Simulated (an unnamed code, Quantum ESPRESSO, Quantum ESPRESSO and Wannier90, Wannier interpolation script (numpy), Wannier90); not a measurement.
# 1T TaS2 monolayer: spin Hall conductivity from Wannier functions

Wanted: a Wannier model of 1T TaS2 monolayer with spin–orbit coupling and its spin Hall conductivity.

Calculated with Quantum ESPRESSO and Wannier90; PBE, plane waves, spinors with spin–orbit coupling; Wannier interpolation.

## (1) The starting structure

The cell holds 3 atoms: 1 Ta and 2 S. Its edges and angles: a = 3.773 Å, b = 3.773 Å, c = 16.170 Å, α = 90.0°, β = 90.0°, γ = 120.0°. own sheet built from covalent radii, 13 A of vacuum; start for a relaxation. Vacuum lies along c.

 

## (2) Coarse relaxation

The built sheet is only a guess, so atoms and in-plane cell are relaxed first, cheaply: no spin–orbit coupling and a coarse mesh. The height of the cell is held.

The input, input.yaml:

```yaml
crystal:
  lattice:
    - [3.773, 0.0, 0.0]
    - [-1.8865, 3.267514, 0.0]
    - [0.0, 0.0, 16.17]
  atoms:
    - { symbol: Ta, position: [0.0, 0.0, 0.5] }
    - { symbol: S, position: [0.33333333, 0.66666667, 0.59813068] }
    - { symbol: S, position: [0.66666667, 0.33333333, 0.40186932] }
kpoints:
  mp_grid: { grid: [5, 5, 1] }
scf:
  occupations: { method: fermi_dirac, width: 0.05 }
  max_iter: 100
  lower_state_search: "off"
hamiltonian:
  xc: pbe
  pseudopotentials: { kind: paw, paw: { folder: soft_1 } }
relax:
  adjacent_minimum: "off"
  f_tol: 0.05
  max_steps: 40
  cell: { fix: [c, alpha, beta] }
```

Launch:

```
dft run input.yaml --threads 4 --pin off --max-ram 10240MiB --backend cpu --events-out ev --progress --plain --runs-dir out
```

Numbers of over 12 decimals in the logs are rounded to 6 here.

Output:

```text
Engine: dft, x86_64-unknown-linux-gnu
Pseudopotentials: kind: paw
Pseudopotential: Ta, paw, valence charge 13, recommended cutoff 420 eV (normal), soft_1/Ta.paw
Pseudopotential: S, paw, valence charge 6, recommended cutoff 420 eV (normal), soft_1/S.paw
Functional definition: PBE
  parameter kappa = 0.804
  parameter beta = 0.066725
  exchange = pbe_x(kappa = kappa, mu = beta*pi^2/3)
[...]
F+E_penalty+E_count = -11740.51426249 eV   max|allowed force component| = 1.621e-4 eV/Å   (the final SCF, on the basis selected at the relaxed cell)
  cell:  # Å, volume = 161.5100 Å³
    - [3.396091, 0.0, 0]
    - [-1.698046, 2.941101, 0]
    - [0, 0, 16.17]
  atoms:
    - { symbol: Ta, position: [0, 0, 0.5] }
    - { symbol: S, position: [0.333333, 0.666667, 0.593884] }
    - { symbol: S, position: [0.666667, 0.333333, 0.406116] }
[key lines of the parts left out:]
SCF converged after 6 iterations
Free energy (F): -11740.514262 eV
Fermi energy:    0.535011 eV
P = ⅓ Tr σ = -0.0009 GPa (-0.009 kbar)
```

Wall time 2.8 s (4 threads of AMD EPYC 9R14 (Zen 4), shared host); peak memory 0.49 GiB.

The steps of the relaxation:

```tsv
step	energy less that of the first step (eV)	largest force component (eV/Å)	pressure (GPa)	volume (Å³)
1	0.0000	2.3175	-7.07	199.35
2	-0.8649	0.0631	-2.96	189.74
3	-1.2166	0.4716	-0.35	171.26
4	-1.2802	0.2310	0.09	157.98
5	-1.2925	0.0170	-0.03	161.97
6	-1.2927	0.0009	0.00	161.51
7*	-1.2915	0.0002	0.00	161.51
```

Relaxation steps marked * repeat the geometry before them on a plane-wave basis chosen anew for their cell, so energy and pressure can jump there.

The run keeps the 12 symmetry operations that it works with, so distortions that break them were not tested.

```tsv
cell as run	before	after	change
a (Å)	3.773	3.396	-10.0 %
b (Å)	3.773	3.396	-10.0 %
```

The atoms that moved most (Å, along periodic axes as changes of fractional coordinates times the final cell, across vacuum about the mean position):

```tsv
atom	dx	dy	dz	length
S2	0.000	0.000	-0.069	0.069
S3	0.000	0.000	0.069	0.069
```

Final coordinates:

```xyz
3
Lattice="3.3961 0.0000 0.0000 -1.6980 2.9411 0.0000 0.0000 0.0000 16.1700" Properties=species:S:1:pos:R:3
Ta    0.0000    0.0000    8.0850
S     0.0000    1.9607    9.6031
S     1.6980    0.9804    6.5669
```

## (3) Relaxation

A finer mesh and a tighter force limit carry the relaxation on; a new start also renews the basis for the changed cell.

input.yaml, the sections that differ from step 2:

```yaml
crystal:
  lattice:
    - [3.3960912265, 0.0, 0.0]
    - [-1.6980456133, 2.9411012757, 0.0]
    - [0.0, 0.0, 16.17]
  atoms:
    - { symbol: Ta, position: [0.0, 0.0, 0.5] }
    - { symbol: S, position: [0.3333333333, 0.6666666667, 0.5938843264] }
    - { symbol: S, position: [0.6666666667, 0.3333333333, 0.4061156736] }
kpoints:
  mp_grid: { grid: [8, 8, 1] }
relax:
  adjacent_minimum: "off"
  f_tol: 0.01
  max_steps: 60
  cell: { fix: [c, alpha, beta] }
# scf, hamiltonian: as in step 2
```

Output:

```text
[...]
Crystal: 3 atoms, lattice volume = 161.510 Å³
Basis set: ecut = 420 eV, 3163 PW (Γ), exchange–correlation on 48×48×240 points (8 copies of the dense FFT grid, shifted against one another)
Bands: 17, of which v1, the nominal top of the filled ones, is band 13 counted from 1 (12 counted from 0)
Symmetry: 12 space group operations
[...]
k-points: 10 of 64
[...]
0.000000      -0.000000       0.010330
  P = ⅓ Tr σ = -0.0213 GPa (-0.213 kbar)
--- Relaxed structure (3 steps of the walk, 2 accepted, 1 SCFs on fresh bases) ---
[...]
cell:  # Å, volume = 160.2226 Å³
    - [3.382529, 2.87522426360427e-11, 0]
    - [-1.691265, 2.929356, 0]
    - [0, 0, 16.17]
  atoms:
    - { symbol: Ta, position: [0, 0, 0.5] }
    - { symbol: S, position: [0.333333, 0.666667, 0.594732] }
    - { symbol: S, position: [0.666667, 0.333333, 0.405268] }
[key lines of the parts left out:]
SCF converged after 5 iterations
Free energy (F): -11740.465248 eV
Fermi energy:    0.482840 eV
```

It took 1.7 s on 4 threads; peak memory 0.47 GiB.

Step by step:

```tsv
step	energy less that of the first step (eV)	largest force component (eV/Å)	pressure (GPa)	volume (Å³)
1	0.0000	0.1206	0.02	161.51
2	-0.0001	0.1538	-0.12	158.88
3	-0.0025	0.0034	-0.02	160.22
4*	-0.0025	0.0034	-0.02	160.22
```

Relaxation steps marked * repeat the geometry before them on a plane-wave basis chosen anew for their cell, so energy and pressure can jump there. Relaxation step 2 was tried and not accepted.

The run keeps the 12 symmetry operations that it works with, so distortions that break them were not tested.

```tsv
cell as run	before	after	change
a (Å)	3.396	3.383	-0.4 %
b (Å)	3.396	3.383	-0.4 %
```

The atoms that moved most (Å, along periodic axes as changes of fractional coordinates times the final cell, across vacuum about the mean position):

```tsv
atom	dx	dy	dz	length
S2	0.000	0.000	0.014	0.014
S3	0.000	0.000	-0.014	0.014
```

The relaxed structure:

```
Ta S
1.0
     3.38253    0.00000    0.00000
    -1.69126    2.92936    0.00000
     0.00000    0.00000   16.17000
Ta S
1 2
Direct
  0.00000 0.00000 0.50000
  0.33333 0.66667 0.59473
  0.66667 0.33333 0.40527
```

The relaxations use PAW potentials, the runs below norm-conserving ones.

## (4) Self-consistent run

A spin Hall current needs spin–orbit coupling here, so the states are spinors from the start. The run fixes the density and the energy scale for the windows of the Wannier step.

The input, scf.in:

```
&control
  calculation = 'scf', prefix = 'w', outdir = './tmp', pseudo_dir = './pseudo'
/
&system
  ibrav = 0, nat = 3, ntyp = 2
  ecutwfc = 39
  occupations = 'smearing', smearing = 'fd', degauss = 0.003675
  nbnd = 39
  noncolin = .true., lspinorb = .true.
/
&electrons
  conv_thr = 1e-09, mixing_beta = 0.1, mixing_mode = 'plain', electron_maxstep = 100
/
CELL_PARAMETERS angstrom
 3.38252926 0.00000000 0.00000000
 -1.69126463 2.92935626 -0.00000000
 0.00000000 -0.00000000 16.17000000
ATOMIC_SPECIES
 Ta 1.0 Ta.upf
 S 1.0 S.upf
ATOMIC_POSITIONS crystal
 Ta -0.00000000 -0.00000000 0.50000000
 S 0.33333333 0.66666667 0.59473249
 S 0.66666667 0.33333333 0.40526751
K_POINTS automatic
 7 7 1 0 0 0
```

Launch:

```
OMP_NUM_THREADS=1 mpirun -n 4 pw.x -nk 4 -in scf.in > scf.out
```

Output:

```text
[excerpt: banner, timings and solver notes left out]
Program PWSCF v.7.5 starts
     bravais-lattice index     =            0
     lattice parameter (alat)  =       6.3921  a.u.
     unit-cell volume          =    1081.2357 (a.u.)^3
     number of atoms/cell      =            3
     number of atomic types    =            2
     number of electrons       =        25.00
     number of Kohn-Sham states=           39
     kinetic-energy cutoff     =      39.0000  Ry
     charge density cutoff     =     156.0000  Ry
     scf convergence threshold =      1.0E-09
     mixing beta               =       0.1000
     number of iterations used =            8  plain     mixing
     Exchange-correlation= PBE
                           (   1   4   3   4   0   0   0)
     Non magnetic calculation with spin-orbit
     celldm(1)=   6.392054  celldm(2)=   0.000000  celldm(3)=   0.000000
     celldm(4)=   0.000000  celldm(5)=   0.000000  celldm(6)=   0.000000
     crystal axes: (cart. coord. in units of alat)
               a(1) = (   1.000000   0.000000   0.000000 )
               a(2) = (  -0.500000   0.866025  -0.000000 )
               a(3) = (   0.000000  -0.000000   4.780446 )
     reciprocal axes: (cart. coord. in units 2 pi/alat)
               b(1) = (  1.000000  0.577350  0.000000 )
               b(2) = ( -0.000000  1.154701  0.000000 )
               b(3) = ( -0.000000  0.000000  0.209185 )
     PseudoPot. # 1 for Ta read from file:
     ./pseudo/Ta.upf
     Pseudo is Norm-conserving + core correction, Zval = 13.0
     Generated using ONCVPSP code by D. R. Hamann
     PseudoPot. # 2 for S  read from file:
     ./pseudo/S.upf
     Pseudo is Norm-conserving + core correction, Zval =  6.0
     Generated using ONCVPSP code by D. R. Hamann
     atomic species   valence    mass     pseudopotential
     Ta               13.00     1.00000     Ta( 1.00)
     S                 6.00     1.00000     S ( 1.00)
     12 Sym. Ops., with inversion, found
   Cartesian axes
     site n.     atom                  positions (alat units)
         1        Ta     tau(   1) = (   0.0000000  -0.0000000   2.3902232  )
         2        S      tau(   2) = (  -0.0000000   0.5773503   2.8430868  )
         3        S      tau(   3) = (   0.5000000   0.2886751   1.9373596  )
     number of k points=     8  Fermi-Dirac smearing, width (Ry)=  0.0037
                       cart. coord. in units 2pi/alat
        k(    1) = (   0.0000000   0.0000000   0.0000000), wk =   0.0204082
[... cut ...]
   -13.3305 -13.3305 -12.5734 -12.5734  -4.6978  -4.6978  -4.4540  -4.4540
    -3.6012  -3.6012  -2.7517  -2.7517  -2.2673  -2.2673  -1.3955  -1.3955
     0.7836   0.7836   1.2938   1.2938   2.5399   2.5399   3.9827   3.9827
     4.3880   4.3880   6.1479   6.1479   6.6118   6.6118   7.4340
          k = 0.1429 0.4124 0.0000 (  4444 PWs)   bands (ev):
   -68.2194 -68.2194 -41.1196 -41.1196 -32.5103 -32.5103 -32.3526 -32.3526
   -12.6914 -12.6914 -12.3924 -12.3924  -5.1903  -5.1903  -4.5440  -4.5440
    -3.6303  -3.6303  -3.3613  -3.3613  -2.6444  -2.6444  -2.0105  -2.0105
     0.5936   0.5936   1.9111   1.9111   3.2267   3.2267   4.0620   4.0620
     5.5616   5.5616   6.6924   6.6924   7.1553   7.1553   7.5497
          k = 0.1429 0.5774 0.0000 (  4424 PWs)   bands (ev):
   -68.2172 -68.2172 -41.1278 -41.1278 -32.5452 -32.5452 -32.3546 -32.3546
   -12.5715 -12.5715 -12.0763 -12.0763  -5.8492  -5.8492  -4.4243  -4.4243
    -3.6286  -3.6286  -3.3284  -3.3284  -2.7272  -2.7272  -2.2992  -2.2992
     0.4378   0.4378   2.6833   2.6833   3.1591   3.1591   4.4503   4.4503
     5.4818   5.4818   6.3899   6.3899   6.8830   6.8830   8.5591
          k = 0.2857 0.4949 0.0000 (  4426 PWs)   bands (ev):
   -68.2167 -68.2167 -41.1298 -41.1298 -32.5396 -32.5396 -32.3707 -32.3707
   -12.3524 -12.3524 -12.2137 -12.2137  -5.1903  -5.1903  -4.6641  -4.6641
    -4.0736  -4.0736  -3.3089  -3.3089  -3.0906  -3.0906  -2.5829  -2.5829
     1.5284   1.5284   1.8293   1.8293   2.8982   2.8982   4.2434   4.2434
     5.5781   5.5781   6.9287   6.9287   7.9309   7.9310   8.2076
     the Fermi energy is     0.5414 ev
!    total energy              =    -174.82633035 Ry
     estimated scf accuracy    <          1.6E-10 Ry
     smearing contrib. (-TS)   =      -0.00215086 Ry
     internal energy E=F+TS    =    -174.82417949 Ry
     The total energy is F=E-TS. E is the sum of the following terms:
     one-electron contribution =    -657.32569165 Ry
     hartree contribution      =     328.75856491 Ry
     xc contribution           =     -42.35775085 Ry
     ewald contribution        =     196.10069810 Ry
     convergence has been achieved in  16 iterations
     XML data file, charge density, pseudopotentials, collected wavefunctions
     Called by init_run:
     Called by electrons:
     Called by c_bands:
     Called by *egterg:
     Called by h_psi:
     General routines
     Parallel routines
=------------------------------------------------------------------------------=
   JOB DONE.
=------------------------------------------------------------------------------=
=------------------------------------------------------------------------------=
   JOB DONE.
=------------------------------------------------------------------------------=
```

Numbers from this step:

```yaml
fermi_energy: 0.5414 eV
```

The run, held to time reversal, converged; its Fermi energy lies at 0.54 eV on this program's zero.

## (5) Reference path

A path that lies mostly off the mesh serves as the test of the interpolation.

The input, bands.in:

```
&control
  calculation = 'bands', prefix = 'w', outdir = './tmp', pseudo_dir = './pseudo', verbosity = 'low'
/
&system
  ibrav = 0, nat = 3, ntyp = 2
  ecutwfc = 39
  occupations = 'smearing', smearing = 'fd', degauss = 0.003675
  nbnd = 39
  noncolin = .true., lspinorb = .true.
/
&electrons
  conv_thr = 1e-09, mixing_beta = 0.1, mixing_mode = 'plain', electron_maxstep = 100, diago_full_acc = .true.
/
CELL_PARAMETERS angstrom
 3.38252926 0.00000000 0.00000000
 -1.69126463 2.92935626 -0.00000000
 0.00000000 -0.00000000 16.17000000
ATOMIC_SPECIES
 Ta 1.0 Ta.upf
 S 1.0 S.upf
ATOMIC_POSITIONS crystal
 Ta -0.00000000 -0.00000000 0.50000000
 S 0.33333333 0.66666667 0.59473249
 S 0.66666667 0.33333333 0.40526751
K_POINTS crystal_b
4
 0.00000000 0.00000000 0.00000000 10
 0.50000000 0.00000000 -0.00000000 10
 0.33333333 0.33333333 -0.00000000 10
 0.00000000 0.00000000 0.00000000 10
```

Launch:

```
OMP_NUM_THREADS=1 mpirun -n 4 pw.x -nk 4 -in bands.in > bands.out
```

Output:

```text
[excerpt: banner, timings and solver notes left out]
[banner, memory and clock lines left out]
     bravais-lattice index     =            0
     lattice parameter (alat)  =       6.3921  a.u.
     unit-cell volume          =    1081.2357 (a.u.)^3
     number of atoms/cell      =            3
     number of atomic types    =            2
     number of electrons       =        25.00
     number of Kohn-Sham states=           39
     kinetic-energy cutoff     =      39.0000  Ry
     charge density cutoff     =     156.0000  Ry
     Exchange-correlation= PBE
[...]
4.4754   4.4754   4.9682   4.9682   5.4185   5.4185   6.1188
          k = 0.0000 0.0000 0.0000 (  4417 PWs)   bands (ev):
   -68.2276 -68.2276 -41.0759 -41.0759 -32.3495 -32.3495 -32.3088 -32.3088
   -14.1177 -14.1177 -12.6695 -12.6695  -5.6193  -5.6193  -3.3551  -3.3551
    -3.2639  -3.2639  -2.0766  -2.0766  -0.3307  -0.3307  -0.1993  -0.1993
     0.5617   0.5617   0.6496   0.6496   1.0729   1.0729   4.4780   4.4780
     4.5168   4.5168   4.8590   4.8590   5.3316   5.3316   6.0071
     XML data file, pseudopotentials, collected wavefunctions
```

Hardware: 4 MPI ranks.

## (6) States on the Wannier mesh

This interface needs every point of a uniform mesh, without symmetry, and many empty states for the outer window.

The input, nscf.in:

```
&control
  calculation = 'nscf', prefix = 'w', outdir = './tmp', pseudo_dir = './pseudo', verbosity = 'low'
/
&system
  ibrav = 0, nat = 3, ntyp = 2
  ecutwfc = 39
  occupations = 'smearing', smearing = 'fd', degauss = 0.003675
  nbnd = 102
  noncolin = .true., lspinorb = .true.
  nosym = .true., noinv = .true.
/
&electrons
  conv_thr = 1e-09, mixing_beta = 0.1, mixing_mode = 'plain', electron_maxstep = 100, diago_full_acc = .true.
/
CELL_PARAMETERS angstrom
 3.38252926 0.00000000 0.00000000
 -1.69126463 2.92935626 -0.00000000
 0.00000000 -0.00000000 16.17000000
ATOMIC_SPECIES
 Ta 1.0 Ta.upf
 S 1.0 S.upf
ATOMIC_POSITIONS crystal
 Ta -0.00000000 -0.00000000 0.50000000
 S 0.33333333 0.66666667 0.59473249
 S 0.66666667 0.33333333 0.40526751
K_POINTS crystal
25
 0.0000000000 0.0000000000 0.0000000000 0.04000000
 0.0000000000 0.2000000000 0.0000000000 0.04000000
 0.0000000000 0.4000000000 0.0000000000 0.04000000
 ... (the rest of the uniform mesh)
```

Launch:

```
OMP_NUM_THREADS=1 mpirun -n 4 pw.x -nk 4 -in nscf.in > nscf.out
```

Output:

```text
[excerpt: banner, timings and solver notes left out]
[banner, memory and clock lines left out]
     bravais-lattice index     =            0
     lattice parameter (alat)  =       6.3921  a.u.
     unit-cell volume          =    1081.2357 (a.u.)^3
     number of atoms/cell      =            3
     number of atomic types    =            2
     number of electrons       =        25.00
     number of Kohn-Sham states=          102
     kinetic-energy cutoff     =      39.0000  Ry
     charge density cutoff     =     156.0000  Ry
[...]
14.5489  14.5489  14.7011  14.7011  15.1903  15.1903  15.5557  15.5557
    15.6739  15.6739  15.6983  15.6983  16.2174  16.2174  17.0072  17.0072
    17.7831  17.7831  18.0081  18.0081  18.7426  18.7426  19.2788  19.2788
    19.4239  19.4239  19.9376  19.9376  19.9533  19.9533  20.5905  20.5905
    20.7639  20.7639  22.1973  22.1973  22.3795  22.3795
     the Fermi energy is     0.5450 ev
     (compare with:     0.5414 eV, computed in scf)
     XML data file, pseudopotentials, collected wavefunctions
```

The job ended (4 MPI ranks).

## (7) The interface to Wannier90

Overlaps between neighbouring points give spreads and the position operator; the spin matrices serve the spin current.

The input, pw2wan.in:

```
&inputpp
  outdir = './tmp', prefix = 'w', seedname = 'w'
  write_mmn = .true., write_amn = .true., write_spn = .true., spn_formatted = .true.
/
```

Launch:

```
OMP_NUM_THREADS=1 mpirun -n 4 pw2wannier90.x -in pw2wan.in > pw2wannier90.out
```

Output:

```text
[excerpt: banner, timings and solver notes left out]
[banner, memory and clock lines left out]
     Reading nscf_save data
     ./tmp/w.save/
     IMPORTANT: XC functional enforced from input :
     Exchange-correlation= PBE
                           (   1   4   3   4   0   0   0)
     Any further DFT definition will be discarded
     Please, verify this is what you really want
     Reading collected, re-writing distributed wavefunctions
      Spin CASE ( non-collinear )
  Wannier mode is: standalone
  -----------------
  *** Reading nnkp
  -----------------
[...]
0.000000   -0.000000    2.390223  2  1  1    1.000000
[... cut ...]
  *** Compute  A projections
  Number of local k points =       25
  AMN calculated
  ---------------
  *** Compute  M
  ---------------
  Number of local k points =       25
  MMN calculated
  ------------------
  *** Compute  Spin
  ------------------
  Number of local k points =       25
  SPIN calculated
  *** Orbital terms are not computed
  *** SHC terms are not computed
  ----------------
  *** Write bands
  ----------------
  *** Plot info is not printed
  *** Parity info is not printed
  ------------
  *** Stop pp
  ------------
     Internal routines:
     Internal routines:
```

Hardware: 4 MPI ranks.

[end of part 1 of 3]

[Logs and program files are shortened in this print: banners, set-up blocks, solver, clock and traceback lines can be left out without a mark of their own.]

[Logs are printed without paths, hosts, clocks, repeated set-up lines and the standing remarks that a program may print on its own settings, such as how far it seeks lower states.]

[Hosts, paths, dates, database ids (printed as entryN), source tags and the programs' standing remarks are cut or masked in the printed files.]

[Where a cell is said to come from a database of computed structures, the database is the Materials Project.]

[Lattice constants of own cells that a recipe calls measured were typed without a cited source.]
